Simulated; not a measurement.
### LaIrS3 (built on the sites of a database entry of LaCoO3): from the cell to its phonons

The structure is cubic, space group Pm-3m (No. 221). The conventional cell has a = 4.634 Å, b = 4.634 Å, c = 4.634 Å, α = 90.00°, β = 90.00°, γ = 90.00°. Nearest to La lie 12 S at 3.28 Å. Nearest to Ir lie 6 S at 2.32 Å. S has 2 Ir at 2.32 Å and 4 La at 3.28 Å nearest. Farther neighbours and most contacts between anions are not listed.

```
La Ir S
1.0
     4.63426    0.00000    0.00000
     0.00000    4.63426    0.00000
     0.00000    0.00000    4.63426
La Ir S
1 1 3
Cartesian
  0.0000 0.0000 0.0000
  2.3171 2.3171 2.3171
  2.3171 2.3171 0.0000
  0.0000 2.3171 2.3171
  2.3171 0.0000 2.3171
```

```
method                                                  : DFT PBEsol, scalar-relativistic, plane waves, PseudoDojo norm-conserving pseudopotentials
program                                                 : unnamed code
settings of one run                                     : cutoff 1496.63 eV, 8×8×8 k-mesh, Methfessel-Paxton occupations, smearing width 0.2 eV
cost                                                    : 1 run, 5 min in all on 8 threads of Arm Neoverse N1, shared host (the runs of this entry)
notes                                                   : The structure was built from a prototype and need not be the compound’s stable phase. With no gap, or one that is small against the smearing, the frequencies hang on the k mesh and the smearing, most of all near Kohn anomalies. Spin-orbit coupling is left out, which can matter for the heavy elements here. The starting cell was built on a prototype and not taken from a measurement, so the phase need not exist. These are harmonic frequencies at zero temperature: anharmonic shifts, linewidths and thermal expansion are left out.
space group (within 0.01 Å)                             : Pm-3m
volume per atom                                         : 19.9 Å³
electronic character                                    : no gap on this mesh
highest optical mode at the zone centre (no LO-TO term) : 369 cm⁻¹
lowest optical zone-centre mode                         : -195 cm⁻¹
imaginary modes at Γ (the only wavevector solved)       : yes
```

A zone-centre mode is imaginary (194.6i cm⁻¹), so this structure is not a minimum of the energy. The optical modes at Γ span -195 to 369 cm⁻¹ (negative means imaginary).

[Logs are printed without paths, hosts, clocks, repeated set-up lines and the standing remarks that a program may print on its own settings, such as how far it seeks lower states.]

[Hosts, paths, dates, database ids (printed as entryN), source tags and the programs' standing remarks are cut or masked in the printed files.]
